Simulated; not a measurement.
Records of electronic-structure calculations.

```
! title: Simulated STM of Al(511)
! method: plane-wave DFT, PBE, built-in PAW; Tersoff-Hamann images (and 3 further levels or steps)
! program: unnamed code
! settings of one run: cutoff 420 eV, 22×8×1 k-mesh, Fermi-Dirac occupations, smearing width 0.05 eV, surface Al(511), biases (-0.3, -1, -2, 0.3, 1, 2) V, heights (3, 5) Å
! cost: 6 runs, 4.2 min in all on 2 threads of AMD EPYC 9R45, shared host (the runs of this entry)
! notes: The program’s warnings: xc potential rough in thin density. The in-plane cell was held at the value typed in, not relaxed.
! work function: 4.16 eV
! filled states, sample bias -0.3 V, setpoint the mean density at 3 Å: corrugation 1.2 Å, highest over Al
! filled states, sample bias -0.3 V, setpoint the mean density at 5 Å: corrugation 0.75 Å, highest over Al
! filled states, sample bias -1 V, setpoint the mean density at 3 Å: corrugation 1.1 Å, highest over Al
! filled states, sample bias -1 V, setpoint the mean density at 5 Å: corrugation 0.74 Å, highest over Al
! filled states, sample bias -2 V, setpoint the mean density at 3 Å: corrugation 1.1 Å, highest over Al
! filled states, sample bias -2 V, setpoint the mean density at 5 Å: corrugation 0.78 Å, highest over Al
! empty states, sample bias +0.3 V, setpoint the mean density at 3 Å: corrugation 1.1 Å, highest over Al
! empty states, sample bias +0.3 V, setpoint the mean density at 5 Å: corrugation 1.0 Å, highest over Al
! empty states, sample bias +1 V, setpoint the mean density at 3 Å: corrugation 1.1 Å, highest over Al
! empty states, sample bias +1 V, setpoint the mean density at 5 Å: corrugation 0.92 Å, highest over Al
! empty states, sample bias +2 V, setpoint the mean density at 3 Å: corrugation 0.97 Å, highest over Al
! empty states, sample bias +2 V, setpoint the mean density at 5 Å: corrugation 0.58 Å, highest over Al
CELL_PARAMETERS angstrom
2.86378 0.00000 0.00000
-1.43189 7.44033 0.00000
0.00000 0.00000 24.79423
ATOMIC_POSITIONS crystal
Al 0.55556 0.11111 0.34282
Al 0.74074 0.48148 0.37426
Al 0.92593 0.85185 0.40569
Al 0.10747 0.21779 0.43878
Al 0.28842 0.58358 0.46783
Al 0.47004 0.94808 0.50249
Al 0.65040 0.30906 0.53299
Al 0.83066 0.67439 0.56117
Al 0.01485 0.04744 0.60039
Al 0.19877 0.41151 0.62687
Al 0.37801 0.77374 0.65449
```

[Logs are printed without paths, hosts, clocks, repeated set-up lines and the standing remarks that a program may print on its own settings, such as how far it seeks lower states.]

[Hosts, paths, dates, database ids (printed as entryN), source tags and the programs' standing remarks are cut or masked in the printed files.]
